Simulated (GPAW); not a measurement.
**As K ELNES/XANES of zinc-blende (AlAs)₁₋ₓ(InAs)ₓ at x = 0.875 from DFT**

What does the As K edge look like in zinc-blende (AlAs)₁₋ₓ(InAs)ₓ at x = 0.875?

Method: X-ray absorption from dipole matrix elements to empty bands, plane-wave PAW PBE, in GPAW 26.7.0.

## 1. Starting point

The cell holds 16 atoms: 1 Al, 8 As and 7 In. Cell: a = 8.497 Å, b = 8.497 Å, c = 8.497 Å, α = 60.0°, β = 60.0°, γ = 60.0°. 16-atom zinc-blende cell, 7 of 8 Al sites taken by In at random, lattice constants typed for the ends and interpolated (Vegard).

As a file:

```cif
data_structure
_symmetry_space_group_name_H-M 'P 1'
_symmetry_Int_Tables_number 1
_cell_length_a 8.4971
_cell_length_b 8.4971
_cell_length_c 8.4971
_cell_angle_alpha 60.000
_cell_angle_beta 60.000
_cell_angle_gamma 60.000
_cell_volume 433.81
loop_
_atom_site_label
_atom_site_type_symbol
_atom_site_fract_x
_atom_site_fract_y
_atom_site_fract_z
_atom_site_occupancy
Al1 Al 0.99982 0.00351 0.00056 1
As2 As 0.12340 0.12449 0.12540 1
In3 In 0.99966 0.00032 0.49876 1
As4 As 0.12511 0.12557 0.62125 1
In5 In 0.00113 0.50244 0.00166 1
As6 As 0.12677 0.62534 0.12707 1
In7 In 0.00053 0.50113 0.49983 1
As8 As 0.12865 0.62448 0.62713 1
In9 In 0.49972 0.99983 0.00193 1
As10 As 0.62787 0.12497 0.12548 1
In11 In 0.49913 0.00168 0.50250 1
As12 As 0.62555 0.12734 0.62646 1
In13 In 0.49988 0.49797 0.99963 1
As14 As 0.62542 0.62418 0.12649 1
In15 In 0.49753 0.49778 0.50192 1
As16 As 0.62403 0.62483 0.62706 1
```

## 2. Relaxation

The cell was built by hand, so its atoms are relaxed first: near-edge features follow bond lengths closely.

Contents of relax.py:

```python
import numpy as np
from ase import Atoms
from ase.parallel import parprint, paropen
from gpaw import GPAW, PW, FermiDirac, Mixer, MixerDif, setup_paths
from ase.optimize import BFGS

atoms = Atoms('AlAsInAsInAsInAsInAsInAsInAsInAs',
    cell=[[0, 6.008375, 6.008375],
     [6.008375, 0, 6.008375],
     [6.008375, 6.008375, 0]],
    scaled_positions=[[0.999819, 0.003515, 0.000564],
     [0.123395, 0.124488, 0.125402],
     [0.999656, 0.000315, 0.498764],
     [0.125111, 0.125572, 0.621247],
     [0.001135, 0.502437, 0.001662],
     [0.126771, 0.625339, 0.127074],
     [0.000526, 0.501131, 0.499835],
     [0.128647, 0.624478, 0.627129],
     [0.499715, 0.99983, 0.001928],
     [0.62787, 0.124969, 0.125475],
     [0.499133, 0.001677, 0.502505],
     [0.625545, 0.127336, 0.626456],
     [0.499879, 0.497974, 0.999633],
     [0.625419, 0.624178, 0.126489],
     [0.497526, 0.49778, 0.501922],
     [0.624027, 0.624833, 0.627061]],
    pbc=True)
atoms.calc = GPAW(legacy_gpaw=True, mode=PW(400, force_complex_dtype=True), xc='PBE', setups={},
    kpts={'size': (3, 3, 3), 'gamma': True}, occupations=FermiDirac(0.08),
    charge=0, mixer=Mixer(0.1, 5, 50), maxiter=150,
    convergence={'density': 0.0001, 'eigenstates': 1e-6}, txt='relax.txt')
steps = []
opt = BFGS(atoms, logfile='-')
opt.attach(lambda: steps.append([atoms.get_potential_energy(), float(np.linalg.norm(atoms.get_forces(), axis=1).max())]))
done = opt.run(fmax=0.05, steps=30)
out = dict(done=bool(done), steps=steps, frac=atoms.get_scaled_positions().tolist())
import json
with paropen('out.json', 'w') as f:
    json.dump(out, f)
```

On the command line:

```console
OMP_NUM_THREADS=1 mpirun -n 4 gpaw python relax.py
```

Numbers of over 12 decimals in the logs are rounded to 6 here.

The program printed:

```text
Input parameters:
  convergence: {density: 0.0001,
                eigenstates: 1e-06}
  kpts: {gamma: True,
         size: (3, 3, 3)}
  maxiter: 150
  mixer: {backend: pulay,
          beta: 0.1,
          method: separate,
          nmaxold: 5,
          weight: 50}
  mode: {ecut: 400.0,
         force_complex_dtype: True,
         name: pw}
  occupations: {fixmagmom: False,
                name: fermi-dirac,
[...]
Fermi level: 4.86414

No gap
No difference between direct/indirect transitions

Forces in eV/Ang:
[...]
14 In    0.00546    0.01213    0.01262
 15 As    0.00516    0.00629    0.00022
Step     Time          Energy          fmax
BFGS:    0 00:54:06      -63.231940        1.250840
BFGS:    1 00:54:31      -63.306065        1.089065
BFGS:    2 00:55:05      -63.503302        0.192139
BFGS:    3 00:55:26      -63.506165        0.155020
BFGS:    4 00:55:53      -63.512575        0.039800
[key lines of the parts left out:]
Converged after 8 iterations.
Dipole moment: (-29.480595, -29.464556, -28.537979) |e|*Ang
Free energy:    -63.512575
```

Elapsed: 2.8 min, on 4 MPI ranks of Intel Xeon Platinum 8488C (Sapphire Rapids), shared host; peak memory 0.39 GiB; 11 min of CPU time.

In 4 steps the energy fell by 280 meV (energies extrapolated to zero smearing) and the largest force to 0.040 eV/Å. Atom 4 (As; the text counts from 1, the script from 0) is among those that moved most, by 0.13 Å.

## 3. Ground state of the crystal

The ground state comes first: it tells whether the system has a gap, which decides how the excited electron is treated.

Contents of scf.py:

```python
import numpy as np
from ase import Atoms
from ase.parallel import parprint, paropen
from gpaw import GPAW, PW, FermiDirac, Mixer, MixerDif, setup_paths
from gpaw.test import gen
setup_paths.insert(0, '.')
gen('As', name='nch1s', xcname='PBE', corehole=(1, 0, 0), write_xml=True)
from gpaw.mpi import world
world.barrier()

atoms = Atoms('AlAsInAsInAsInAsInAsInAsInAsInAs',
    cell=[[0, 6.008375, 6.008375],
     [6.008375, 0, 6.008375],
     [6.008375, 6.008375, 0]],
    scaled_positions=[[0.0009534, 0.0016256, 0.9983306],
     [0.1196854, 0.1210905, 0.1188886],
     [0.0007561, 0.0004448, 0.4985575],
     [0.1193916, 0.120459, 0.6402032],
     [0.0008763, 0.5008248, 0.0030893],
     [0.1203658, 0.643076, 0.1208279],
     [0.0003006, 0.5003779, 0.5009121],
     [0.1252773, 0.6247552, 0.6271972],
     [0.499295, 0.99995, 0.0033567],
     [0.6422982, 0.1186004, 0.1213066],
     [0.4992919, 0.0013142, 0.5012496],
     [0.6250164, 0.1250094, 0.6273837],
     [0.5003289, 0.4983395, 0.0007182],
     [0.62531, 0.6244232, 0.1256338],
     [0.5001681, 0.4999391, 0.5003341],
     [0.6248012, 0.6256312, 0.6251201]],
    pbc=True)
atoms.calc = calc = GPAW(legacy_gpaw=True, mode=PW(400, force_complex_dtype=True), xc='PBE', setups={1: 'nch1s'},
    kpts={'size': (2, 2, 2), 'gamma': True}, occupations=FermiDirac(0.05),
    charge=0, mixer=Mixer(0.1, 5, 50), maxiter=150,
    convergence={'density': 0.0001, 'eigenstates': 1e-6}, txt='scf.txt')
energy = atoms.get_potential_energy() + calc.get_reference_energy()
ef = calc.get_fermi_level()
out = dict(energy=energy, fermi=ef, forces=atoms.get_forces().tolist())
parprint(f'all-electron energy {energy:.4f} eV, Fermi level {ef:.4f} eV')
ev = np.array([[calc.get_eigenvalues(k, s) for k in range(len(calc.get_ibz_k_points()))] for s in range(calc.get_number_of_spins())])
out['homo'], out['lumo'], out['counts'] = ev[ev < ef].max(), ev[ev > ef].min(), sorted(set((ev < ef).sum((0, 2)).tolist()))
out['filled'] = (ev[:, 0] < ef).sum(1).tolist()
import json
with paropen('out.json', 'w') as f:
    json.dump(out, f)
```

On the command line:

```console
OMP_NUM_THREADS=1 mpirun -n 4 gpaw python scf.py
```

The program printed:

```text
Input parameters:
  convergence: {density: 0.0001,
                eigenstates: 1e-06}
  kpts: {gamma: True,
         size: (2, 2, 2)}
  maxiter: 150
  mixer: {backend: pulay,
          beta: 0.1,
          method: separate,
          nmaxold: 5,
          weight: 50}
  mode: {ecut: 400.0,
         force_complex_dtype: True,
         name: pw}
  occupations: {fixmagmom: False,
                name: fermi-dirac,
                width: 0.05}
  setups: {1: nch1s}
  xc: PBE

Initialize ...

[... PAW data sets ...]

Reference energy: -1618455.150497  # eV

Spin-paired calculation

[... convergence settings ...]
Symmetries present (total): 1
  [... symmetry matrices ...]

8 k-points: 2 x 2 x 2 Monkhorst-Pack grid + [1/4,1/4,1/4]
8 k-points in the irreducible part of the Brillouin zone
       k-points in crystal coordinates                weights
   0:     0.00000000    0.00000000    0.00000000          1/8
   1:     0.00000000    0.00000000    0.50000000          1/8
   2:     0.00000000    0.50000000    0.00000000          1/8
   3:     0.00000000    0.50000000    0.50000000          1/8
   4:     0.50000000    0.00000000    0.00000000          1/8
   5:     0.50000000    0.00000000    0.50000000          1/8
   6:     0.50000000    0.50000000    0.00000000          1/8
   7:     0.50000000    0.50000000    0.50000000          1/8

Wave functions: Plane wave expansion
  Cutoff energy: 400.000 eV
  Number of coefficients (min, max): 7823, 7880
  Pulay-stress correction: 0.000000 eV/Ang^3 (de/decut=0.000000)
  Using FFTW library
  Wavefunction extrapolation:
    Improved wavefunction reuse through dual PAW basis

Occupation numbers: Fermi-Dirac:
  width: 0.0500  # eV

Eigensolver
   Davidson(niter=2)

Densities:
  Coarse grid: 40*40*40 grid
  Fine grid: 80*80*80 grid
  Total Charge: 0.000000

Density mixing:
  Method: separate
  Backend: pulay
  Linear mixing parameter: 0.1
  old densities: 5
  Width of damping distribution: 1.1
  Damping of long wavelength oscillations: 50

[... Hamiltonian set-up ...]
Number of atoms: 16
Number of atomic orbitals: 99
Number of bands in calculation: 85
Number of valence electrons: 134
Bands to converge: occupied

... initialized

Initializing position-dependent things.

Density initialized from atomic densities
Creating initial wave functions:
  85 bands from LCAO basis set

                    In     As
                  As
                      In
                   As
             In
          As             As
               In
                As
                    In
                  As
           In         Al
        As
             In

Atomic positions and initial magnetic moments

Positions:
   0 Al     6.008112    6.004073    0.015496    ( 0.0000,  0.0000,  0.0000)
   1 As     1.441884    1.433442    1.446672    ( 0.0000,  0.0000,  0.0000)
   2 In     2.998193    3.000063    0.007215    ( 0.0000,  0.0000,  0.0000)
   3 As     4.570344    4.563930    1.441112    ( 0.0000,  0.0000,  0.0000)
   4 In     3.027705    0.023827    3.014408    ( 0.0000,  0.0000,  0.0000)
   5 As     4.589821    1.449182    4.587045    ( 0.0000,  0.0000,  0.0000)
   6 In     6.016126    3.011474    3.008264    ( 0.0000,  0.0000,  0.0000)
[...]
13 As     4.506624    4.511952    7.508866    ( 0.0000,  0.0000,  0.0000)
  14 In     6.010016    6.011392    6.009019    ( 0.0000,  0.0000,  0.0000)
  15 As     7.514983    7.509996    7.513067    ( 0.0000,  0.0000,  0.0000)

Unit cell:
           periodic     x           y           z      points  spacing
  1. axis:    yes    0.000000    6.008375    6.008375    40     0.1734
  2. axis:    yes    6.008375    0.000000    6.008375    40     0.1734
  3. axis:    yes    6.008375    6.008375    0.000000    40     0.1734

  Lengths:   8.497125   8.497125   8.497125
  Angles:   60.000000  60.000000  60.000000

Effective grid spacing dv^(1/3) = 0.1893

iter:   1   -64.455609
iter:   2   -63.684428   -2.10  -1.11
iter:   3   -62.584719   -1.69  -1.18
iter:   4   -62.547134   -2.99  -1.54
iter:   5   -62.581748c  -3.04  -1.72
iter:   6   -62.553609c  -3.21  -2.15
iter:   7   -62.551923c  -4.16  -2.49
iter:   8   -62.551987c  -5.06  -2.86
iter:   9   -62.551295c  -4.73  -2.95
iter:  10   -62.551315c  -5.77  -3.33
iter:  11   -62.551302c  -6.13c -3.38
iter:  12   -62.551292c  -6.73c -3.68
iter:  13   -62.551292c  -6.75c -3.91
iter:  14   -62.551291c  -7.75c -4.01c

Converged after 14 iterations.

Dipole moment: (-29.302542, -29.286557, -28.359505) |e|*Ang

Energy contributions relative to reference atoms: (reference = -1618455.150497)

Kinetic:       +214.473639
Potential:     -195.764683
External:        +0.000000
XC:             -83.475371
Entropy (-ST):   -0.027963
Local:           +2.229105
SIC:             +0.000000
--------------------------
Free energy:    -62.565273
Extrapolated:   -62.551291

Showing only first 2 kpts
 Kpt  Band  Eigenvalues  Occupancy
  0    65      4.78489    1.53484
  0    66      4.78610    1.52611
  0    67      4.80546    1.37234
  0    68      5.79781    0.00000

  1    65      4.31920    1.99995
  1    66      4.32140    1.99994
  1    67      6.05898    0.00000
  1    68      6.23075    0.00000

Fermi level: 4.84457

No gap
No difference between direct/indirect transitions

Forces in eV/Ang:
  0 Al    0.01678    0.01615   -0.01592
  1 As   -0.01259   -0.00834   -0.02133
  2 In    0.01245    0.01140    0.05078
  3 As    0.01253    0.01570   -0.01186
  4 In   -0.01191    0.04170    0.00416
  5 As   -0.00120   -0.00727    0.00654
  6 In   -0.06112    0.00035    0.00825
[...]
13 As   -0.00353   -0.00563    0.00148
 14 In    0.00548    0.00748    0.00013
 15 As    0.00719    0.00828   -0.00302
Scalar-relativistic atomic PBE calculation for As (Arsenic, Z=33)
Core hole in 1s state (1s occupation: 2.0)
600 radial gridpoints.
|------------------------------------------------|
|------------------------------------------------|
[... the atom generator's iteration count ...]

Energy contributions:
-------------------------
Kinetic:    +2302.762658
XC:           -83.595879
Potential:  -4479.359419
-------------------------
Total:      -2260.192640

state      eigenvalue         ekin         rmax
-----------------------------------------------
1s^2.0 :  -430.411635   551.249601        0.030
2s^2.0 :   -54.613586   106.674080        0.170
2p^6.0 :   -47.910665   103.785672        0.136
3s^2.0 :    -6.990179    24.693859        0.522
3p^6.0 :    -4.913004    22.195959        0.521
3d^10.0:    -1.493755    17.032069        0.477
4s^2.0 :    -0.532368     3.019714        1.617
4p^3.0 :    -0.190938     1.759224        1.985
-----------------------------------------------
(units: Bohr and Hartree)

Generating PAW setup
Kinetic energy of the core from tauc = 2318.288972329017
Cutoffs:
rc(s)=2.000
rc(p)=2.000
rc(d)=2.000
rc(vbar)=1.800
rc(comp)=2.000
rc(nct)=2.000

Kinetic energy of the core states: 2291.445558
Charge: 0.0
Core electrons: 28.0
Valence electrons: 5.0
Pseudo-core charge: 1.207321
Shape function alpha=2.500
Pseudo-electron charge 6.663542
state    eigenvalue         norm
--------------------------------
4s(2) :    -0.532368     1.194216
*s    :     0.467632
4p(3) :    -0.190938     1.022597
*p    :     0.809062
*d    :     0.000000
--------------------------------

Diagonalizing with gridspacing h=0.050

state   all-electron     PAW
-------------------------------
4s:      -0.532368    -0.532674
4p:      -0.190938    -0.191179
*d:                    0.035724
*f:                    0.070513
-------------------------------
all-electron energy -1618517.7018 eV, Fermi level 4.8446 eV
```

Wall time 33 s (4 MPI ranks); peak memory 0.37 GiB.

The mesh shows no gap, so the system is treated as a metal and the core electron is put at the Fermi level (neutral cell).

## 4. Cell without a hole, the energy reference

The photon energy needs a difference of total energies, so the cell and mesh of the coming hole run are first run without a hole.

scf.py: that of step 3 with these lines changed.

```diff
@@ -32,3 +32,3 @@
 atoms.calc = calc = GPAW(legacy_gpaw=True, mode=PW(400, force_complex_dtype=True), xc='PBE', setups={1: 'nch1s'},
-    kpts={'size': (2, 2, 2), 'gamma': True}, occupations=FermiDirac(0.05),
+    kpts={'size': (3, 3, 3), 'gamma': True}, occupations=FermiDirac(0.1),
     charge=0, mixer=Mixer(0.1, 5, 50), maxiter=150,
```

The program printed:

```text
Input parameters:
  convergence: {density: 0.0001,
                eigenstates: 1e-06}
  kpts: {gamma: True,
         size: (3, 3, 3)}
  maxiter: 150
  mixer: {backend: pulay,
          beta: 0.1,
          method: separate,
          nmaxold: 5,
          weight: 50}
  mode: {ecut: 400.0,
         force_complex_dtype: True,
         name: pw}
  occupations: {fixmagmom: False,
                name: fermi-dirac,
[...]
4s(2) :    -0.532368     1.194216
*s    :     0.467632
4p(3) :    -0.190938     1.022597
*p    :     0.809062
*d    :     0.000000
--------------------------------

Diagonalizing with gridspacing h=0.050

state   all-electron     PAW
-------------------------------
4s:      -0.532368    -0.532674
4p:      -0.190938    -0.191179
*d:                    0.035724
*f:                    0.070513
-------------------------------
all-electron energy -1618518.6545 eV, Fermi level 4.9072 eV
[key lines of the parts left out:]
Converged after 14 iterations.
Dipole moment: (-29.480587, -29.464346, -28.537467) |e|*Ang
Free energy:    -63.516421
Fermi level: 4.90716
```

It took 56 s on 4 MPI ranks; peak memory 0.38 GiB; 3.7 min of CPU time.

Reference energy: -1618518.654 eV with the cores included.

(Continued in part 2 of 2.)

[Banner, clock and machine lines of the logs are left out without a mark of their own.]

[Logs are printed without paths, hosts, clocks, repeated set-up lines and the standing remarks that a program may print on its own settings, such as how far it seeks lower states.]

[Hosts, paths, dates, database ids (printed as entryN), source tags and the programs' standing remarks are cut or masked in the printed files.]

[Lists of maxima count a maximum above −3 eV only where it reaches 4 % of the highest in the window and stands out from its surroundings by 2 % of it (1.5 % where it reaches 55 %); shoulders and weaker maxima are passed over, and of the rest the first, up to two pre-edge ones and the few strongest are named.]
